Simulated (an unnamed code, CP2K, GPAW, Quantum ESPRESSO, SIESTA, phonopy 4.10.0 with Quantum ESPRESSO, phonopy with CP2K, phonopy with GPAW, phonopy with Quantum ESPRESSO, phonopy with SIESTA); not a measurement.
## ZnIn (Fm-3m): modes at Γ in several programs

Wanted: relaxed cell and Γ modes of ZnIn (Fm-3m), from more than one program.

Method: DFT LDA, plane waves, GBRV ultrasoft pseudopotentials (first level), in Quantum ESPRESSO 7.5.

The structure was built from a prototype and need not be the compound's stable phase.

### 1. Starting point

The structure is cubic, space group Fm-3m (No. 225). Conventional cell: a = 5.027 Å, b = 5.027 Å, c = 5.027 Å, α = 90.00°, β = 90.00°, γ = 90.00°. In has 6 Zn at 2.51 Å nearest. Nearest to Zn lie 6 In at 2.51 Å. Farther neighbours are not listed.

### 2. A probe with smearing

A cheap run with smearing and empty bands tells whether the crystal has a gap, which sets the smearing width and the k meshes later on.

This step: DFT LDA, scalar-relativistic, plane waves, PAW; PAW set soft_1 (unnamed code).

The input, input.yaml:

```yaml
crystal:
  lattice:
    - [0.0, 2.51326, 2.51326]
    - [2.51326, 0.0, 2.51326]
    - [2.51326, 2.51326, 0.0]
  atoms:
    - { symbol: In, position: [0.0, 0.0, 0.0] }
    - { symbol: Zn, position: [0.5, 0.5, 0.5] }
kpoints:
  mp_grid: { grid: [6, 6, 6] }
hamiltonian:
  xc: lda
  pseudopotentials: { kind: paw, paw: { folder: soft_1 }, xc_functional: pbe }
scf:
  occupations: { method: gaussian, width: 0.1 }
output:
  forces: true
  stress: true
  eigenvalues: true
```

Command:

```bash
$ dft run input.yaml --threads 4 --pin off --max-ram 9216MiB --backend cpu --events-out ev --progress --plain --runs-dir out
```

Numbers of over 12 decimals in the logs are rounded to 6 here.

The program printed:

```text
Engine: dft, aarch64-unknown-linux-gnu
Pseudopotentials: kind: paw
Pseudopotential: In, paw, valence charge 13, recommended cutoff 420 eV (normal), soft_1/In.paw
Pseudopotential: Zn, paw, valence charge 12, recommended cutoff 420 eV (normal), soft_1/Zn.paw
Functional definition: SPW92
  exchange = slater_x
  correlation = pw_c
Crystal: 2 atoms, lattice volume = 31.750 Å³
Basis set: ecut = 420 eV, 609 PW (Γ)
Bands: 17, of which v1, the nominal top of the filled ones, is band 13 counted from 1 (12 counted from 0)
Symmetry: 48 space group operations
Space group: Fm-3m (ITA 225), of the structure as read, at distance tolerance 3.2e-5 Å
k-points: 16 of 216
Non-local potential: In, projectors of the file, l = 0: 2, l = 1: 2, l = 2: 2, l = 3: 1
Non-local potential: Zn, projectors of the file, l = 0: 2, l = 1: 2, l = 2: 3, l = 3: 1
[...]
E_ewald      = -2542.535686
  E_core_change = 1.841678  (= ΣΔE_core)
  E_smearing   = -0.002513  (= −TS)
  E_closure    = -0.000000  (closes the sum)
  Σ components = -8702.450045   (vs F -8702.450045, Δ=0.00e0)
--- Forces (eV/Å), atoms counted from 1 ---
  atom   1  In    -0.00000000     0.00000000     0.00000000
  atom   2  Zn     0.00000000    -0.00000000     0.00000000
  max |Σ_I F_I| component: 3.75e-29 eV/Å
--- Stress (GPa, compression-positive) ---
       30.341434      -0.000000       0.000000
        0.000000      30.341434       0.000000
        0.000000       0.000000      30.341434
  P = ⅓ Tr σ = 30.3414 GPa (303.414 kbar)
--- Band table (eV; the first three rows and the last of 16) ---
  k-point 0: bands = [... 9 lower, 6.3516, 6.3516, 18.8949, 18.8949, 18.8949, 23.2903, 24.8421, 24.8421]
  k-point 1: bands = [... 9 lower, 6.2563, 6.2563, 15.7496, 18.9070, 18.9070, 22.4252, 24.1743, 24.1743]
  k-point 2: bands = [... 9 lower, 6.2153, 6.2153, 11.3248, 19.2069, 19.2069, 21.8373, 21.8373, 21.9439]
  k-point 15: bands = [... 9 lower, 6.2884, 10.2732, 10.3816, 11.8599, 12.4229, 20.5374, 22.3694, 26.5844]
[key lines of the parts left out:]
SCF converged after 7 iterations
Free energy (F): -8702.450045 eV
Fermi energy:    14.289655 eV
```

Elapsed: 0.32 s, on 4 threads of Arm Neoverse V2, shared host; peak memory 0.27 GiB.

Numbers from this step:

```
pressure          : 30.34 GPa
volume per atom   : 15.87 Å³
gap on the k-mesh : 0 eV
```

No gap opens on this mesh, so smearing is kept; the start stands at 30 GPa.

### 3. Relaxing the cell, Quantum ESPRESSO LDA

A level has its own equilibrium cell, which is sought here; levels that aren't relaxed below take the first one's cell. Plane waves with GBRV ultrasoft potentials: the basis doesn't move with the atoms and converges with the cutoff.

This step: DFT LDA, plane waves, GBRV ultrasoft pseudopotentials (Quantum ESPRESSO 7.5).

The input, relax.py:

```python
import os
import numpy as np
from ase.io import read, write
from ase.calculators.espresso import Espresso, EspressoProfile
from ase.constraints import FixSymmetry
from ase.optimize import BFGS
from ase.filters import FrechetCellFilter

def calculator(label):
    return Espresso(profile=EspressoProfile(command='mpirun -n 4 pw.x -nk 4', pseudo_dir=os.path.abspath('pseudo')), directory=label,
                    pseudopotentials={'In': 'In.upf', 'Zn': 'Zn.upf'}, kpts=(14, 14, 14),
                    input_data=dict(ecutwfc=61.0, ecutrho=366.0, occupations='smearing', smearing='fd', degauss=0.00735, conv_thr=1e-10,
                                    mixing_beta=0.7, electron_maxstep=200, tprnfor=True, tstress=True, disk_io='none'))

atoms = read('POSCAR')
atoms.set_constraint(FixSymmetry(atoms, symprec=1e-3))
atoms.calc = calculator('relax')
opt = BFGS(FrechetCellFilter(atoms), trajectory='relax.traj')
if not opt.run(fmax=0.002, steps=80):
    raise RuntimeError('relaxation not converged')
print('cell', atoms.cell.cellpar().round(4), 'volume per atom', round(atoms.get_volume() / len(atoms), 4))
```

The input, POSCAR:

```
In Zn
 1.0000000000000000
     0.0000000000000000    2.5132599999999998    2.5132599999999998
     2.5132599999999998    0.0000000000000000    2.5132599999999998
     2.5132599999999998    2.5132599999999998    0.0000000000000000
 In  Zn 
   1   1
Direct
  0.0000000000000000  0.0000000000000000 -0.0000000000000000
  0.5000000000000000  0.5000000000000000  0.5000000000000000
```

Command:

```bash
$ python relax.py
```

The program printed:

```text
[clock times left out]
Step          Energy          fmax
BFGS:    0    -8085.569163        2.957177
BFGS:    1    -8085.894168        2.030167
BFGS:    2    -8086.252543        0.486293
BFGS:    3    -8086.286058        0.119061
BFGS:    4    -8086.290401        0.013743
BFGS:    5    -8086.290750        0.001288
cell [ 3.8785  3.8785  3.8785 60.     60.     60.    ] volume per atom 20.6274
```

Step by step:

| step | energy less that of the first step (eV) | volume (Å³) |
| --- | --- | --- |
| 1 | 0.0000 | 31.75 |
| 2 | -0.3250 | 33.83 |
| 3 | -0.6834 | 38.86 |
| 4 | -0.7169 | 40.60 |
| 5 | -0.7212 | 41.18 |
| 6 | -0.7216 | 41.25 |

| conventional cell, symmetrised | before | after | change |
| --- | --- | --- | --- |
| a (Å) | 5.027 | 5.485 | +9.1 % |
| b (Å) | 5.027 | 5.485 | +9.1 % |
| c (Å) | 5.027 | 5.485 | +9.1 % |
| volume (Å³/atom) | 15.87 | 20.63 | +29.9 % |

The relaxed structure:

```xyz
2
Lattice="0.0000 2.7425 2.7425 2.7425 0.0000 2.7425 2.7425 2.7425 0.0000" Properties=species:S:1:pos:R:3 pbc="T T T"
In    0.0000    0.0000    0.0000
Zn    2.7425    2.7425    2.7425
```

Numbers from this step:

| Item | Value |
| --- | --- |
| volume per atom | 20.63 Å³ |

The cutoff is raised for this step, since the stress converges more slowly than the forces and a low one would shrink the cell.

### 4. Displaced cells, Quantum ESPRESSO LDA (own cell)

At the zone centre all cells move alike, so single atoms of the unit cell are moved, by 0.01 Å along the few directions that symmetry leaves unlike.

The input, forces.py:

```python
import os
import numpy as np
from ase.io import read, write
from ase.calculators.espresso import Espresso, EspressoProfile
from glob import glob

def calculator(label):
    return Espresso(profile=EspressoProfile(command='mpirun -n 4 pw.x -nk 4', pseudo_dir=os.path.abspath('pseudo')), directory=label,
                    pseudopotentials={'In': 'In.upf', 'Zn': 'Zn.upf'}, kpts=(14, 14, 14),
                    input_data=dict(ecutwfc=45.0, ecutrho=270.0, occupations='smearing', smearing='fd', degauss=0.00735, conv_thr=1e-10,
                                    mixing_beta=0.7, electron_maxstep=200, tprnfor=True, tstress=False, disk_io='none'))

forces = []
for name in sorted(glob('POSCAR-*')):
    atoms = read(name, format='vasp')
    atoms.calc = calculator(name.replace('POSCAR', 'disp'))
    forces.append(atoms.get_forces())
    print(name, 'energy', round(atoms.get_potential_energy(), 6), 'eV  largest force', round(float(abs(forces[-1]).max()), 5), 'eV/A', flush=True)
np.save('forces.npy', np.array(forces))
```

The input, POSCAR:

```
In Zn
 1.0000000000000000
     0.0000000000000000    2.7425104999999959    2.7425104999999972
     2.7425104999999985    0.0000000000000000    2.7425104999999981
     2.7425104999999985    2.7425104999999967    0.0000000000000000
 In  Zn 
   1   1
Direct
  0.0000000000000000  0.0000000000000000  0.0000000000000000
  0.5000000000000000  0.5000000000000000  0.5000000000000000
```

The input, displace.py:

```python
import phonopy
from phonopy.interface.calculator import read_crystal_structure, write_supercells_with_displacements

cell, info = read_crystal_structure('POSCAR', interface_mode='vasp')
ph = phonopy.Phonopy(cell, supercell_matrix=[1, 1, 1], primitive_matrix='P')
ph.generate_displacements(distance=0.01)
write_supercells_with_displacements('vasp', ph.supercell, ph.supercells_with_displacements)
ph.save('phonopy_disp.yaml')
print(len(ph.supercells_with_displacements), 'displaced supercells of', len(ph.supercell), 'atoms')
```

Command:

```bash
$ python displace.py
$ python forces.py
```

The program printed:

```text
POSCAR-001 energy -8086.240625 eV  largest force 0.02324 eV/A
POSCAR-002 energy -8086.240596 eV  largest force 0.02323 eV/A
```

The largest force component is 0.023 eV/Å. The forces are taken at 45 Ry, well under the cutoff of the relaxation, so they carry a larger basis error.

### 5. Force constants by phonopy, Quantum ESPRESSO LDA (own cell)

Forces over shifts give the constants, symmetry fills in the rest, and the drift of the forces is removed so that the acoustic modes vanish at Γ.

The input, phonons.py:

```python
import numpy as np
import phonopy

ph = phonopy.load('phonopy_disp.yaml', produce_fc=False, is_nac=False)
f = np.load('forces.npy')
ph.forces = f - f.mean(axis=1, keepdims=True)
ph.produce_force_constants()
ph.symmetrize_force_constants()
ph.run_qpoints([[0, 0, 0]])
print('THz', np.round(ph.qpoints.frequencies[0], 3))
ph.set_irreps([0, 0, 0], degeneracy_tolerance=0.05)
ph.show_irreps()
```

Command:

```bash
$ python phonons.py
```

The program printed:

```text
THz [0.   0.   0.   4.39 4.39 4.39]

-------------------------------
  Irreducible representations
-------------------------------
q-point: [0. 0. 0.]
Point group: m-3m
Point group at q-point: m-3m

Original rotation matrices:

     1         2         3         4         5         6
 --------  --------  --------  --------  --------  --------
  1  0  0  -1  0  0   1  1  1  -1 -1 -1   0  1  0   0 -1  0
  0  1  0   0 -1  0   0  0 -1   0  0  1   1  0  0  -1  0  0
  0  0  1   0  0 -1  -1  0  0   1  0  0  -1 -1 -1   1  1  1

     7         8         9        10        11        12
 --------  --------  --------  --------  --------  --------
  0  0 -1   0  0  1  -1 -1 -1   1  1  1   0 -1  0   0  1  0
  1  1  1  -1 -1 -1   0  0  1   0  0 -1  -1  0  0   1  0  0
  0 -1  0   0  1  0   0  1  0   0 -1  0   0  0 -1   0  0  1

    13        14        15        16        17        18
 --------  --------  --------  --------  --------  --------
  0  0  1   0  0 -1  -1  0  0   1  0  0   0  0  1   0  0 -1
 -1 -1 -1   1  1  1   0 -1  0   0  1  0   1  0  0  -1  0  0
  1  0  0  -1  0  0   1  1  1  -1 -1 -1   0  1  0   0 -1  0

    19        20        21        22        23        24
 --------  --------  --------  --------  --------  --------
 -1  0  0   1  0  0  -1 -1 -1   1  1  1   0 -1  0   0  1  0
  1  1  1  -1 -1 -1   0  1  0   0 -1  0   0  0 -1   0  0  1
  0  0 -1   0  0  1   1  0  0  -1  0  0   1  1  1  -1 -1 -1

    25        26        27        28        29        30
 --------  --------  --------  --------  --------  --------
  0  1  0   0 -1  0   0  0 -1   0  0  1   1  0  0  -1  0  0
 -1 -1 -1   1  1  1   0 -1  0   0  1  0   0  0  1   0  0 -1
  0  0  1   0  0 -1  -1  0  0   1  0  0  -1 -1 -1   1  1  1

    31        32        33        34        35        36
 --------  --------  --------  --------  --------  --------
  1  1  1  -1 -1 -1   0  1  0   0 -1  0   0  0 -1   0  0  1
[...]
37        38        39        40        41        42
 --------  --------  --------  --------  --------  --------
[...]
43        44        45        46        47        48
 --------  --------  --------  --------  --------  --------
[...]
Transformation matrix:

 0.000  0.500  0.500
 0.500 -0.000  0.500
 0.500  0.500  0.000

Rotation matrices after transformation matrix:

     E         i        C4        S4       C4^2       sgh
 --------  --------  --------  --------  --------  --------
[...]
C4        S4       C4^2       sgh       C2        sgd
 --------  --------  --------  --------  --------  --------
[...]
C4^2       sgh       C2        sgd       C3        S6
 --------  --------  --------  --------  --------  --------
[...]
C2        sgd       C3        S6        C4        S4
 --------  --------  --------  --------  --------  --------
[...]
C3        S6        C2        sgd       C3        S6
 --------  --------  --------  --------  --------  --------
[...]
C4        S4        C3        S6        C4        S4
 --------  --------  --------  --------  --------  --------
[...]
0  1  0   0 -1  0   0  0  1   0  0 -1   0  0  1   0  0 -1
  1  0  0  -1  0  0   1  0  0  -1  0  0   0 -1  0   0  1  0

    C3        S6        C2        sgd       C3        S6
 --------  --------  --------  --------  --------  --------
  0 -1  0   0  1  0  -1  0  0   1  0  0   0 -1  0   0  1  0
  0  0  1   0  0 -1   0  0  1   0  0 -1   0  0 -1   0  0  1
 -1  0  0   1  0  0   0  1  0   0 -1  0   1  0  0  -1  0  0

    C2        sgd       C3        S6        C4        S4
 --------  --------  --------  --------  --------  --------
 -1  0  0   1  0  0   0  1  0   0 -1  0   1  0  0  -1  0  0
  0  0 -1   0  0  1   0  0 -1   0  0  1   0  0 -1   0  0  1
  0 -1  0   0  1  0  -1  0  0   1  0  0   0  1  0   0 -1  0

Character table:

  1 (   0.000): T1u
    ( 3,   0.0) ( 3, 180.0) ( 1,   0.0) ( 1, 180.0) ( 1, 180.0) ( 1,   0.0)
    ( 1,   0.0) ( 1, 180.0) ( 1, 180.0) ( 1,   0.0) ( 1, 180.0) ( 1,   0.0)
    ( 1, 180.0) ( 1,   0.0) ( 1, 180.0) ( 1,   0.0) ( 0,   0.0) ( 0,   0.0)
    ( 1, 180.0) ( 1,   0.0) ( 0,   0.0) ( 0,   0.0) ( 1,   0.0) ( 1, 180.0)
    ( 0,   0.0) ( 0,   0.0) ( 1, 180.0) ( 1,   0.0) ( 0,   0.0) ( 0,   0.0)
    ( 1,   0.0) ( 1, 180.0) ( 0,   0.0) ( 0,   0.0) ( 1,   0.0) ( 1, 180.0)
    ( 0,   0.0) ( 0,   0.0) ( 1, 180.0) ( 1,   0.0) ( 0,   0.0) ( 0,   0.0)
    ( 1, 180.0) ( 1,   0.0) ( 0,   0.0) ( 0,   0.0) ( 1,   0.0) ( 1, 180.0)

  4 (   4.390): T1u
    ( 3,   0.0) ( 3, 180.0) ( 1,   0.0) ( 1, 180.0) ( 1, 180.0) ( 1,   0.0)
    ( 1,   0.0) ( 1, 180.0) ( 1, 180.0) ( 1,   0.0) ( 1, 180.0) ( 1,   0.0)
    ( 1, 180.0) ( 1,   0.0) ( 1, 180.0) ( 1,   0.0) ( 0,   0.0) ( 0,   0.0)
    ( 1, 180.0) ( 1,   0.0) ( 0,   0.0) ( 0,   0.0) ( 1,   0.0) ( 1, 180.0)
    ( 0,   0.0) ( 0,   0.0) ( 1, 180.0) ( 1,   0.0) ( 0,   0.0) ( 0,   0.0)
    ( 1,   0.0) ( 1, 180.0) ( 0,   0.0) ( 0,   0.0) ( 1,   0.0) ( 1, 180.0)
    ( 0,   0.0) ( 0,   0.0) ( 1, 180.0) ( 1,   0.0) ( 0,   0.0) ( 0,   0.0)
    ( 1, 180.0) ( 1,   0.0) ( 0,   0.0) ( 0,   0.0) ( 1,   0.0) ( 1, 180.0)
```

Worked out from the results:

* highest optical zone-centre mode (no LO-TO term): 146.4 cm⁻¹
* lowest optical zone-centre mode: 146.4 cm⁻¹

No LO-TO term; unit eigenvectors of the mass-weighted matrix. The modes at Γ (shares of kinetic energy by element, %):

| mode | frequency (cm⁻¹) | symmetry | In % | Zn % |
| --- | --- | --- | --- | --- |
| 1 | 0.0 | T1u | 64 | 36 |
| 2 | 0.0 | T1u | 64 | 36 |
| 3 | 0.0 | T1u | 64 | 36 |
| 4 | 146.4 | T1u | 36 | 64 |
| 5 | 146.4 | T1u | 36 | 64 |
| 6 | 146.4 | T1u | 36 | 64 |

Displacements in mode 5 (146.4 cm⁻¹), the largest set to 1:
```
In1 -0.18 -0.54 -0.57
Zn2  0.31  0.94  1.00
```

The lowest optical mode at Γ lies at 146 cm⁻¹.

### 6. Relaxing the cell, GPAW LDA

A level has its own equilibrium cell, which is sought here; levels that aren't relaxed below take the first one's cell. Plane waves don't move with the atoms and converge with the cutoff; the PAW setups add fixed atomic parts.

This step: DFT LDA, scalar-relativistic, plane waves, GPAW PAW setups (GPAW 26.7.0).

The input, relax.py:

```python
import os
import numpy as np
from ase.io import read, write
from gpaw import GPAW, PW, FermiDirac
from ase.constraints import FixSymmetry
from ase.optimize import BFGS
from ase.filters import FrechetCellFilter

def calculator(label):
    return GPAW(mode=PW(650), xc='LDA', kpts={'size': (14, 14, 14), 'gamma': True}, occupations=FermiDirac(0.1),
                convergence={'forces': 1e-4, 'density': 1e-7}, maxiter=200, txt=label + '.txt')

atoms = read('POSCAR')
atoms.set_constraint(FixSymmetry(atoms, symprec=1e-3))
atoms.calc = calculator('relax')
opt = BFGS(FrechetCellFilter(atoms), trajectory='relax.traj')
if not opt.run(fmax=0.002, steps=80):
    raise RuntimeError('relaxation not converged')
print('cell', atoms.cell.cellpar().round(4), 'volume per atom', round(atoms.get_volume() / len(atoms), 4))
```

POSCAR is that of step 4.

Command:

```bash
$ mpirun -n 4 gpaw python relax.py
```

The program printed:

```text
[clock times left out]
Step          Energy          fmax
BFGS:    0       -5.059526        0.036233
BFGS:    1       -5.059578        0.030524
BFGS:    2       -5.059710        0.000304
cell [ 3.8849  3.8849  3.8849 60.     60.     60.    ] volume per atom 20.7293
cell [ 3.8849  3.8849  3.8849 60.     60.     60.    ] volume per atom 20.7293
cell [ 3.8849  3.8849  3.8849 60.     60.     60.    ] volume per atom 20.7293
cell [ 3.8849  3.8849  3.8849 60.     60.     60.    ] volume per atom 20.7293
```

The steps of the relaxation:

| step | energy less that of the first step (eV) | volume (Å³) |
| --- | --- | --- |
| 1 | 0.0000 | 41.25 |
| 2 | -0.0001 | 41.29 |
| 3 | -0.0002 | 41.46 |

| conventional cell, symmetrised | before | after | change |
| --- | --- | --- | --- |
| a (Å) | 5.485 | 5.494 | +0.2 % |
| b (Å) | 5.485 | 5.494 | +0.2 % |
| c (Å) | 5.485 | 5.494 | +0.2 % |
| volume (Å³/atom) | 20.63 | 20.73 | +0.5 % |

The relaxed structure:

```xyz
2
Lattice="0.0000 2.7470 2.7470 2.7470 0.0000 2.7470 2.7470 2.7470 0.0000" Properties=species:S:1:pos:R:3 pbc="T T T"
In    0.0000    0.0000    0.0000
Zn    2.7470    2.7470    2.7470
```

Numbers from this step:

```
volume per atom : 20.73 Å³
```

Its volume is 0.5 % above that of the first level. The cutoff is raised for this step, since the stress converges more slowly than the forces and a low one would shrink the cell.

### 7. Forces on displaced atoms, GPAW LDA (own cell)

The input, forces.py:

```python
import os
import numpy as np
from ase.io import read, write
from gpaw import GPAW, PW, FermiDirac
from glob import glob
from ase.parallel import parprint, world

def calculator(label):
    return GPAW(mode=PW(600), xc='LDA', kpts={'size': (14, 14, 14), 'gamma': True}, occupations=FermiDirac(0.1),
                convergence={'forces': 1e-4, 'density': 1e-7}, maxiter=200, txt=label + '.txt')

forces = []
for name in sorted(glob('POSCAR-*')):
    atoms = read(name, format='vasp')
    atoms.calc = calculator(name.replace('POSCAR', 'disp'))
    forces.append(atoms.get_forces())
    parprint(name, 'energy', round(atoms.get_potential_energy(), 6), 'eV  largest force', round(float(abs(forces[-1]).max()), 5), 'eV/A', flush=True)
if world.rank == 0:
    np.save('forces.npy', np.array(forces))
```

The input, POSCAR:

```
In Zn
 1.0000000000000000
     0.0000000000000000    2.7470188999999987    2.7470188999999992
     2.7470188999999996    0.0000000000000000    2.7470188999999996
     2.7470188999999996    2.7470188999999992    0.0000000000000000
 In  Zn 
   1   1
Direct
  0.0000000000000000  0.0000000000000000  0.0000000000000000
  0.5000000000000000  0.5000000000000001  0.4999999999999999
```

displace.py is that of step 4.

Command:

```bash
$ python displace.py
$ mpirun -n 4 gpaw python forces.py
```

The program printed:

```text
POSCAR-001 energy -5.044053 eV  largest force 0.02233 eV/A
POSCAR-002 energy -5.044053 eV  largest force 0.02233 eV/A
```

Worked out from the results:

* net force left over, by displaced cell: 0, 0 eV/Å

The largest force component is 0.022 eV/Å.

(Part 1 of 2 ends here.)

[Host names and launcher messages were left out of these logs when they were recorded.]

[Logs are printed without paths, hosts, clocks, repeated set-up lines and the standing remarks that a program may print on its own settings, such as how far it seeks lower states.]

[Hosts, paths, dates, database ids (printed as entryN), source tags and the programs' standing remarks are cut or masked in the printed files.]
